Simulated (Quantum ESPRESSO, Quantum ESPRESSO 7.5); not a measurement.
# 1T-SiSe2, 1 layer: vacuum convergence

Aim: how far one choice must go before the vacuum level and the energy of 1T-SiSe2, 1 layer stand still, and what it costs.

Main program and level: Quantum ESPRESSO 7.5; plane-wave DFT, PBE, GBRV ultrasoft pseudopotentials.

## Step 1: Starting point

The cell holds 3 atoms: 2 Se and 1 Si. Its edges and angles: a = 3.510 Å, b = 3.510 Å, c = 25.808 Å, α = 90.0°, β = 90.0°, γ = 120.0°. It derives from SiSe2. Vacuum lies along c.

Coordinates:

```cif
data_structure
_symmetry_space_group_name_H-M 'P 1'
_symmetry_Int_Tables_number 1
_cell_length_a 3.5100
_cell_length_b 3.5100
_cell_length_c 25.8080
_cell_angle_alpha 90.000
_cell_angle_beta 90.000
_cell_angle_gamma 120.000
_cell_volume 275.36
loop_
_atom_site_label
_atom_site_type_symbol
_atom_site_fract_x
_atom_site_fract_y
_atom_site_fract_z
_atom_site_occupancy
Se1 Se 0.66667 0.33333 0.46497 1
Si2 Si 0.00000 0.00000 0.50000 1
Se3 Se 0.33333 0.66667 0.53503 1
```

This sheet is a model structure: its symmetry is held, and its stability is not tested here.

## Step 2: SCF with pw.x: 24 Å of vacuum

The first run is the reference of the series.

Contents of c0.in:

```
&control
  prefix = 'c0'
  outdir = './out'
  pseudo_dir = './pseudo'
  calculation = 'scf'
  tprnfor = .true.
/
&system
  ibrav = 0
  nat = 3
  ntyp = 2
  ecutwfc = 40
  ecutrho = 200
  occupations = 'smearing'
  smearing = 'fd'
  degauss = 0.004
/
&electrons
  conv_thr = 1e-07
  mixing_beta = 0.4
  electron_maxstep = 120
  mixing_mode = 'local-TF'
/
ATOMIC_SPECIES
  Se  78.9710  se_pbe_v1.uspp.F.UPF
  Si  28.0850  si_pbe_v1.uspp.F.UPF
CELL_PARAMETERS angstrom
  3.51000000000000 0.00000000000000 0.00000000000000
  -1.75500000000000 3.03974916728338 0.00000000000000
  0.00000000000000 0.00000000000000 25.80804977807581
ATOMIC_POSITIONS crystal
  Se  0.666666666667 0.333333333333 0.464971204845
  Si  0.000000000000 0.000000000000 0.500000000000
  Se  0.333333333333 0.666666666667 0.535028795155
K_POINTS automatic
  12 12 1 0 0 0
```

On the command line:

```sh
$ OMP_NUM_THREADS=1 mpirun -n 4 pw.x -nk 4 -in c0.in > c0.out
```

What it wrote:

```text
Program PWSCF v.7.5 starts
[citation notice left out]

     Parallel version (MPI & OpenMP), running on       4 processor cores
     Number of MPI processes:                 4
     Threads/MPI process:                     1

     MPI processes distributed on     1 nodes
[...]
Current dimensions of program PWSCF are:
     Max number of different atomic species (ntypx) = 10
     Max number of k-points (npk) =  40000
     Max angular momentum in pseudopotentials (lmaxx) =  4
     Message from routine setup:
     using ibrav=0 with symmetry is DISCOURAGED, use correct ibrav instead

     K-points division:     npool     =       4
     Subspace diagonalization in iterative solution of the eigenvalue problem:
     a serial algorithm will be used

     G-vector sticks info
     --------------------
     sticks:   dense  smooth     PW     G-vecs:    dense   smooth      PW
     Sum         595     499    151                88701    63683   10661

     Using Slab Decomposition

     bravais-lattice index     =            0
     lattice parameter (alat)  =       6.6329  a.u.
     unit-cell volume          =    1858.2180 (a.u.)^3
     number of atoms/cell      =            3
     number of atomic types    =            2
     number of electrons       =        16.00
     number of Kohn-Sham states=           12
     kinetic-energy cutoff     =      40.0000  Ry
     charge density cutoff     =     200.0000  Ry
     scf convergence threshold =      1.0E-07
     mixing beta               =       0.4000
     number of iterations used =            8  local-TF  mixing
     Exchange-correlation= SLA  PW   PBE  PBE
                           (   1   4   3   4   0   0   0)

     celldm(1)=   6.632939  celldm(2)=   0.000000  celldm(3)=   0.000000
     celldm(4)=   0.000000  celldm(5)=   0.000000  celldm(6)=   0.000000

     crystal axes: (cart. coord. in units of alat)
               a(1) = (   1.000000   0.000000   0.000000 )
               a(2) = (  -0.500000   0.866025   0.000000 )
               a(3) = (   0.000000   0.000000   7.352721 )

     reciprocal axes: (cart. coord. in units 2 pi/alat)
               b(1) = (  1.000000  0.577350 -0.000000 )
               b(2) = (  0.000000  1.154701  0.000000 )
               b(3) = (  0.000000 -0.000000  0.136004 )

     PseudoPot. # 1 for Se read from file:
     ./pseudo/se_pbe_v1.uspp.F.UPF
     Pseudo is Ultrasoft + core correction, Zval =  6.0
     Generated by new atomic code, or converted to UPF format
     Using radial grid of  877 points,  6 beta functions with:
                l(1) =   0
                l(2) =   0
                l(3) =   1
                l(4) =   1
                l(5) =   2
                l(6) =   2
     Q(r) pseudized with  8 coefficients,  rinner =    1.300   1.300   1.300
                                                       1.300   1.300

     PseudoPot. # 2 for Si read from file:
     ./pseudo/si_pbe_v1.uspp.F.UPF
     Pseudo is Ultrasoft + core correction, Zval =  4.0
     Generated by new atomic code, or converted to UPF format
     Using radial grid of  899 points,  6 beta functions with:
                l(1) =   0
                l(2) =   0
                l(3) =   1
                l(4) =   1
                l(5) =   2
                l(6) =   2
     Q(r) pseudized with  8 coefficients,  rinner =    0.900   0.900   0.900
                                                       0.900   0.900

     atomic species   valence    mass     pseudopotential
     Se                6.00    78.97100     Se( 1.00)
     Si                4.00    28.08500     Si( 1.00)

     12 Sym. Ops., with inversion, found

   Cartesian axes

     site n.     atom                  positions (alat units)
         1        Se     tau(   1) = (   0.5000000   0.2886751   3.4188034  )
         2        Si     tau(   2) = (   0.0000000   0.0000000   3.6763604  )
         3        Se     tau(   3) = (  -0.0000000   0.5773503   3.9339173  )

     number of k points=    19  Fermi-Dirac smearing, width (Ry)=  0.0040
                       cart. coord. in units 2pi/alat
        k(    1) = (   0.0000000   0.0000000   0.0000000), wk =   0.0138889
        k(    2) = (   0.0000000   0.0962250   0.0000000), wk =   0.0833333
        k(    3) = (   0.0000000   0.1924501   0.0000000), wk =   0.0833333
        k(    4) = (   0.0000000   0.2886751   0.0000000), wk =   0.0833333
        k(    5) = (   0.0000000   0.3849002   0.0000000), wk =   0.0833333
        k(    6) = (   0.0000000   0.4811252   0.0000000), wk =   0.0833333
        k(    7) = (   0.0000000  -0.5773503   0.0000000), wk =   0.0416667
        k(    8) = (   0.0833333   0.1443376   0.0000000), wk =   0.0833333
        k(    9) = (   0.0833333   0.2405626   0.0000000), wk =   0.1666667
        k(   10) = (   0.0833333   0.3367877   0.0000000), wk =   0.1666667
[...]
k(   19) = (   0.3333333   0.5773503   0.0000000), wk =   0.0277778

     Dense  grid:    88701 G-vectors     FFT dimensions: (  30,  30, 225)

     Smooth grid:    63683 G-vectors     FFT dimensions: (  27,  27, 200)

     Estimated max dynamical RAM per process >     135.81 MB

     Estimated total dynamical RAM >     478.27 MB

     Initial potential from superposition of free atoms

     starting charge      15.9992, renormalised to      16.0000

     negative rho (up, down):  6.391E-04 0.000E+00
     Starting wfcs are   12 randomized atomic wfcs

     total cpu time spent up to now is        1.4 secs

     per-process dynamical memory:    62.0 Mb

     Self-consistent Calculation

     iteration #  1     ecut=    40.00 Ry     beta= 0.40
     Davidson diagonalization with overlap
     ethr =  1.00E-02,  avg # of iterations =  4.3

     Threshold (ethr) on eigenvalues was too large:
     Diagonalizing with lowered threshold

     Davidson diagonalization with overlap
     ethr =  4.71E-04,  avg # of iterations =  2.5

     negative rho (up, down):  1.459E-04 0.000E+00

     total cpu time spent up to now is        3.2 secs

     total energy              =     -96.60750970 Ry
     estimated scf accuracy    <       0.08229663 Ry

     iteration #  2     ecut=    40.00 Ry     beta= 0.40
[...]
negative rho (up, down):  5.353E-06 0.000E+00

[...]
total energy              =     -96.59153002 Ry
     estimated scf accuracy    <       0.04661186 Ry

     iteration #  3     ecut=    40.00 Ry     beta= 0.40
[...]
negative rho (up, down):  1.476E-06 0.000E+00

[...]
total energy              =     -96.59700974 Ry
     estimated scf accuracy    <       0.00248376 Ry

     iteration #  4     ecut=    40.00 Ry     beta= 0.40
[...]
negative rho (up, down):  3.191E-07 0.000E+00

[...]
total energy              =     -96.59664569 Ry
     estimated scf accuracy    <       0.00162819 Ry

     iteration #  5     ecut=    40.00 Ry     beta= 0.40
[...]
negative rho (up, down):  1.849E-07 0.000E+00

[...]
total energy              =     -96.59670829 Ry
     estimated scf accuracy    <       0.00061794 Ry

     iteration #  6     ecut=    40.00 Ry     beta= 0.40
[...]
negative rho (up, down):  3.265E-04 0.000E+00

[...]
total energy              =     -96.59663976 Ry
     estimated scf accuracy    <       0.00041402 Ry

     iteration #  7     ecut=    40.00 Ry     beta= 0.40
[...]
negative rho (up, down):  4.606E-03 0.000E+00

[...]
total energy              =     -96.59669669 Ry
     estimated scf accuracy    <       0.00025448 Ry

     iteration #  8     ecut=    40.00 Ry     beta= 0.40
[...]
negative rho (up, down):  3.223E-03 0.000E+00

[...]
total energy              =     -96.59670242 Ry
     estimated scf accuracy    <       0.00009399 Ry

     iteration #  9     ecut=    40.00 Ry     beta= 0.40
[...]
negative rho (up, down):  2.638E-03 0.000E+00

[...]
total energy              =     -96.59671938 Ry
     estimated scf accuracy    <       0.00005447 Ry

     iteration # 10     ecut=    40.00 Ry     beta= 0.40
[...]
negative rho (up, down):  1.345E-03 0.000E+00

[...]
total energy              =     -96.59671672 Ry
     estimated scf accuracy    <       0.00000645 Ry

     iteration # 11     ecut=    40.00 Ry     beta= 0.40
[...]
negative rho (up, down):  9.151E-04 0.000E+00

[...]
total energy              =     -96.59671926 Ry
     estimated scf accuracy    <       0.00000151 Ry

     iteration # 12     ecut=    40.00 Ry     beta= 0.40
[...]
negative rho (up, down):  8.652E-04 0.000E+00

[...]
total energy              =     -96.59671963 Ry
     estimated scf accuracy    <       0.00000023 Ry

     iteration # 13     ecut=    40.00 Ry     beta= 0.40
[...]
negative rho (up, down):  8.540E-04 0.000E+00

[...]
End of self-consistent calculation

          k = 0.0000 0.0000 0.0000 (  7995 PWs)   bands (ev):

   -20.7613 -15.3070  -7.1593  -6.0437  -6.0437  -5.6666  -5.6666  -3.2303
    -1.3592  -0.0768   2.1305   2.1305

          k = 0.0000 0.0962 0.0000 (  7995 PWs)   bands (ev):

   -20.6608 -15.2764  -7.4100  -7.0280  -6.7817  -5.5636  -4.9114  -2.7156
    -0.7131   0.1060   1.4935   1.9717

          k = 0.0000 0.1925 0.0000 (  7991 PWs)   bands (ev):

   -20.3616 -15.2145  -8.9960  -7.5743  -7.1973  -5.9082  -4.1353  -2.3363
    -0.0085   0.6119   1.7038   1.9380

          k = 0.0000 0.2887 0.0000 (  7932 PWs)   bands (ev):

   -19.8717 -15.2305 -10.4273  -8.2221  -7.6540  -5.9164  -3.6622  -2.8665
    -0.1448   1.2351   2.4682   2.7545

          k = 0.0000 0.3849 0.0000 (  7882 PWs)   bands (ev):

   -19.2109 -15.5274 -11.3547  -8.6972  -8.2795  -5.6247  -3.6572  -3.4985
    -0.4361   1.9308   3.3039   3.6007

          k = 0.0000 0.4811 0.0000 (  7916 PWs)   bands (ev):

   -18.4377 -16.1857 -11.6987  -8.9865  -8.8027  -5.2695  -4.2756  -3.4871
    -0.7035   2.2664   3.5575   5.0338

[...]
the Fermi energy is    -1.7731 ev

!    total energy              =     -96.59671971 Ry
     estimated scf accuracy    <          8.0E-09 Ry
     smearing contrib. (-TS)   =      -0.00000055 Ry
     internal energy E=F+TS    =     -96.59671916 Ry

     The total energy is F=E-TS. E is the sum of the following terms:
     one-electron contribution =    -504.64006771 Ry
     hartree contribution      =     255.18194459 Ry
     xc contribution           =     -64.46361323 Ry
     ewald contribution        =     217.32501719 Ry

     convergence has been achieved in  13 iterations

     negative rho (up, down):  8.540E-04 0.000E+00

     Forces acting on atoms (cartesian axes, Ry/au):

     atom    1 type  1   force =     0.00000000    0.00000000   -0.27069378
     atom    2 type  2   force =     0.00000000   -0.00000000    0.00000000
     atom    3 type  1   force =     0.00000000    0.00000000    0.27069378

     Total force =     0.382819     Total SCF correction =     0.000065

[...]
=------------------------------------------------------------------------------=
   JOB DONE.
=------------------------------------------------------------------------------=
```

Run time: 18 s. Hardware: 4 MPI ranks of Intel Xeon 6975P-C (Granite Rapids), shared host; peak memory 0.46 GiB; 70 s of CPU time.

Numbers from this step:

| Quantity | Value |
| --- | --- |
| free energy | -1314.2653 eV |
| Fermi energy | -1.773 eV |
| valence top, on the run's zero | -2.319 eV |
| conduction bottom, on the run's zero | -1.359 eV |
| gap by band count | 0.9594 eV |

The program's own clock; routines nest. Time by routine:

```csv
routine,wall time (s),calls
PWSCF,16.98,1
electrons,15.34,1
c_bands,6.3,14
cegterg,4.48,70
h_psi,3.92,307
mix_rho,3.48,14
fftw,3.39,5108
vloc_psi,3.36,307
sum_band,3.07,14
newd,1.93,14
ffts,1.81,1412
init_run,1.28,1
v_of_rho,0.68,14
fft,0.53,192
```

The run needed 13 iterations to bring the estimated error under 1e-07 Ry; the largest force on any atom, held or free, is 6.96 eV/Å, so this geometry is far from relaxed and its levels are not those of the real material.

## Step 3: Electrostatic potential

plot_num = 11 writes the bare and Hartree potential. It leaves out exchange and correlation, which fade slowly, so it flattens close to the surface.

Contents of c0.pot.in:

```
&inputpp
  prefix = 'c0'
  outdir = './out'
  filplot = 'c0.pot.dat'
  plot_num = 11
/
```

On the command line:

```sh
$ OMP_NUM_THREADS=1 mpirun -n 4 pp.x -in c0.pot.in > c0.pot.out
```

What it wrote:

```text
[banner, memory and clock lines left out]
Program POST-PROC v.7.5 starts

          URL

     ./out/c0.save/

     IMPORTANT: XC functional enforced from input :
     Exchange-correlation= PBE
                           (   1   4   3   4   0   0   0)
     Any further DFT definition will be discarded
     Please, verify this is what you really want

     negative rho (up, down):  8.540E-04 0.000E+00

     Calling punch_plot, plot_num =  11
     Writing data to file  c0.pot.dat
     Message from routine chdens:
     namelist plot not found or invalid, exiting
```

Run time: 1.2 s. Hardware: 4 MPI ranks; peak memory 0.11 GiB.

This step gave:

- potential in the middle of the vacuum, over the valence top: 5.065 eV

Electrostatic potential energy of an electron; zero at the highest filled level of the SCF mesh. Potential energy, planar mean against z:

| z (Å) | potential energy, planar mean (eV) |
| --- | --- |
| 0.0 | 5.07 |
| 0.5 | 5.07 |
| 1.0 | 5.07 |
| 1.5 | 5.07 |
| 2.0 | 5.07 |
| 2.5 | 5.07 |
| 3.0 | 5.07 |
| 3.5 | 5.07 |
| 4.0 | 5.07 |
| 4.5 | 5.07 |
| 5.0 | 5.07 |
| 5.5 | 5.07 |
| 6.0 | 5.07 |
| 6.5 | 5.07 |
| 7.0 | 5.07 |
| 7.5 | 5.06 |
| 8.0 | 5.06 |
| 8.5 | 5.06 |
| 9.0 | 5.05 |
| 9.5 | 5.02 |
| 10.0 | 4.90 |
| 10.5 | 4.40 |
| 11.0 | 2.29 |
| 11.5 | -6.33 |
| 12.0 | -16.9 |
| 12.5 | -15.7 |
| 13.0 | -14.1 |
| 13.5 | -17.0 |
| 14.0 | -14.2 |
| 14.5 | -1.74 |
| 15.0 | 3.46 |
| 15.5 | 4.68 |
| 16.0 | 4.97 |
| 16.5 | 5.04 |
| 17.0 | 5.06 |
| 17.5 | 5.06 |
| 18.0 | 5.06 |
| 18.5 | 5.06 |
| 19.0 | 5.07 |
| 19.5 | 5.07 |
| 20.0 | 5.07 |
| 20.5 | 5.07 |
| 21.0 | 5.07 |
| 21.5 | 5.07 |
| 22.0 | 5.07 |
| 22.5 | 5.07 |
| 23.0 | 5.07 |
| 23.5 | 5.07 |
| 24.0 | 5.07 |
| 24.5 | 5.07 |
| 25.0 | 5.07 |
| 25.5 | 5.07 |

Inside the slab this potential holds the local part of the pseudopotentials, which can be repulsive at the nuclei; only its value in the vacuum has a meaning of its own.

## Step 4: SCF with pw.x: 18 Å of vacuum

c2.in is the input of step 2 with these lines changed:

```diff
@@ -1,3 +1,3 @@
 &control
-  prefix = 'c0'
+  prefix = 'c2'
   outdir = './out'
@@ -29,7 +29,7 @@
   -1.75500000000000 3.03974916728338 0.00000000000000
-  0.00000000000000 0.00000000000000 25.80804977807581
+  0.00000000000000 0.00000000000000 19.80804977807581
 ATOMIC_POSITIONS crystal
-  Se  0.666666666667 0.333333333333 0.464971204845
+  Se  0.666666666667 0.333333333333 0.454360732169
   Si  0.000000000000 0.000000000000 0.500000000000
-  Se  0.333333333333 0.666666666667 0.535028795155
+  Se  0.333333333333 0.666666666667 0.545639267831
 K_POINTS automatic
```

On the command line:

```sh
$ OMP_NUM_THREADS=1 mpirun -n 4 pw.x -nk 4 -in c2.in > c2.out
```

What it wrote:

```text
[banner, memory and clock lines left out]
Program PWSCF v.7.5 starts
[...]
Message from routine setup:
[...]
number of electrons       =        16.00
     number of Kohn-Sham states=           12
     kinetic-energy cutoff     =      40.0000  Ry
     charge density cutoff     =     200.0000  Ry
[...]
number of k points=    19  Fermi-Dirac smearing, width (Ry)=  0.0040
[...]
Dense  grid:    68023 G-vectors     FFT dimensions: (  30,  30, 180)
[...]
negative rho (up, down):  4.703E-04 0.000E+00
     Starting wfcs are   12 randomized atomic wfcs
[...]
negative rho (up, down):  7.327E-05 0.000E+00
[...]
estimated scf accuracy    <       0.08235876 Ry
[...]
negative rho (up, down):  8.329E-07 0.000E+00
[...]
estimated scf accuracy    <       0.04660260 Ry
[...]
negative rho (up, down):  1.254E-07 0.000E+00
[...]
estimated scf accuracy    <       0.00232784 Ry
[...]
negative rho (up, down):  1.746E-08 0.000E+00
[...]
estimated scf accuracy    <       0.00147838 Ry
[...]
estimated scf accuracy    <       0.00049234 Ry
[...]
negative rho (up, down):  1.166E-04 0.000E+00
[...]
estimated scf accuracy    <       0.00029213 Ry
[...]
negative rho (up, down):  2.333E-03 0.000E+00
[...]
estimated scf accuracy    <       0.00014010 Ry
[...]
negative rho (up, down):  1.075E-03 0.000E+00
[...]
estimated scf accuracy    <       0.00002419 Ry
[...]
negative rho (up, down):  6.934E-04 0.000E+00
[...]
estimated scf accuracy    <       0.00001006 Ry
[...]
negative rho (up, down):  6.329E-04 0.000E+00
[...]
estimated scf accuracy    <       0.00000039 Ry
[...]
negative rho (up, down):  6.259E-04 0.000E+00
[...]
the Fermi energy is    -0.9421 ev
!    total energy              =     -96.59671849 Ry
     estimated scf accuracy    <       0.00000007 Ry
     smearing contrib. (-TS)   =      -0.00000055 Ry
     internal energy E=F+TS    =     -96.59671793 Ry
[...]
one-electron contribution =    -348.36115711 Ry
     hartree contribution      =     177.53198272 Ry
     xc contribution           =     -64.46369737 Ry
     ewald contribution        =     138.69615383 Ry
     convergence has been achieved in  11 iterations
     negative rho (up, down):  6.259E-04 0.000E+00
[...]
Total force =     0.382783     Total SCF correction =     0.000250
[...]
```

Run time: 13 s. Hardware: 4 MPI ranks; peak memory 0.43 GiB; 50 s of CPU time.

Read from the output:

- Fermi energy: -0.9421 eV
- valence top, on the run's zero: -1.488 eV
- conduction bottom, on the run's zero: -0.5281 eV
- gap by band count: 0.9596 eV

The program's own clock; routines nest. Time by routine:

```
  routine  wall time (s)  calls
    PWSCF          11.96      1
electrons           9.77      1
  c_bands           4.29     12
  cegterg           3.03     60
    h_psi           2.72    275
     fftw           2.37   4510
 vloc_psi           2.33    275
 sum_band           2.06     12
  mix_rho           1.82     12
 init_run           1.74      1
     ffts           1.25   1014
     newd           1.22     12
   hinit0           0.78      1
      fft           0.78    166
```

## Step 5: Electrostatic potential

Contents of c2.pot.in:

```
&inputpp
  prefix = 'c2'
  outdir = './out'
  filplot = 'c2.pot.dat'
  plot_num = 11
/
```

On the command line:

```sh
$ OMP_NUM_THREADS=1 mpirun -n 4 pp.x -in c2.pot.in > c2.pot.out
```

Run time: 1.3 s. Hardware: 4 MPI ranks; peak memory 0.1 GiB; 4.4 s of CPU time.

This step gave:

* potential in the middle of the vacuum, over the valence top: 5.066 eV

Counted from each run's own zero (the valence top), the vacuum level differs from the first run's by +1 meV.

[end of part 1 of 2]

[Logs are printed without paths, hosts, clocks, repeated set-up lines and the standing remarks that a program may print on its own settings, such as how far it seeks lower states.]

[Hosts, paths, dates, database ids (printed as entryN), source tags and the programs' standing remarks are cut or masked in the printed files.]

[Maps of the electrostatic potential energy from the unnamed code leave out the sawtooth potential of an applied field or a dipole correction, so their vacuum need not be flat; planar profiles and work functions include it.]
